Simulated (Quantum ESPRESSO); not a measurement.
# InP, zinc blende: band edges under a change of volume

How fast do the gaps move when the cell is scaled evenly?

Calculated with Quantum ESPRESSO 7.5, LDA, GBRV 1.5 ultrasoft potentials, cutoff 680 eV, Fermi–Dirac smearing 0.02 eV, k-mesh 8×8×8, no spin polarisation, no spin-orbit coupling.

Reference cell, relaxed at zero pressure with LDA (F-43m): a = 4.1176 Å, b = 4.1176 Å, c = 4.1176 Å, α = 60.00°, β = 60.00°, γ = 60.00°.

```
atom       x       y       z
  In  0.0000  0.0000  0.0000
   P  0.7500  0.7500  0.7500
```

Levels are read on the k-mesh and along lines from Γ to X = (0.5, 0, 0.5), L = (0.5, 0.5, 0.5), K = (0.375, 0.375, 0.75) and W = (0.5, 0.25, 0.75) in the reciprocal basis of this cell (the letters only name these points), and count from the highest filled level.

| ln(V/V0) | gap (eV) | direct gap at Γ (eV) |
| --- | --- | --- |
| −0.0619 | 0.888 | 0.888 |
| −0.0408 | 0.778 | 0.778 |
| 0.0000 | 0.561 | 0.561 |
| 0.0198 | 0.456 | 0.456 |
| 0.0392 | 0.352 | 0.352 |
| 0.0583 | 0.249 | 0.249 |

**Question.** Fit the direct gap at Γ and give it at ln(V/V0) = −0.0202, a row left out above.

A straight line through the 6 rows: the means are 0.002433 for ln(V/V0) and 0.5473 for the level, Σ(Δx)² = 0.01079 and ΣΔxΔy = −0.05736, so the slope is −0.05736/0.01079 = −5.3166 and the intercept 0.5473 − (−5.3166)(0.002433) = 0.5603.

The slope is the volume deformation potential of this gap, −5.32 eV, as a mean over the range. The line gives 0.668 eV. The run itself gives 0.669 eV, so the estimate misses by 0.001 eV, a rounding's worth.

The gap is direct at Γ in every row. Semilocal functionals give gaps that are too small, and the error differs from valley to valley, so the order of close valleys can be wrong too. Spin-orbit coupling, left out here, splits the valence top by 0.1 eV or more with such elements and lowers the gap.

Wall times in the study that this comes from, which may hold more runs than are used here (Quantum ESPRESSO's pw.x, LDA, InP, 2 atoms, k-mesh 8×8×8, cutoff 680.3 eV), all on 4 MPI ranks of Intel Xeon at 2.60GHz (Ice Lake), shared host:

| run | runs | wall time |
| --- | --- | --- |
| cell relaxation | 1 | 14 s |
| relaxation of atoms and bands at fixed density | 7 | 14 s each |

[Logs are printed without paths, hosts, clocks, repeated set-up lines and the standing remarks that a program may print on its own settings, such as how far it seeks lower states.]
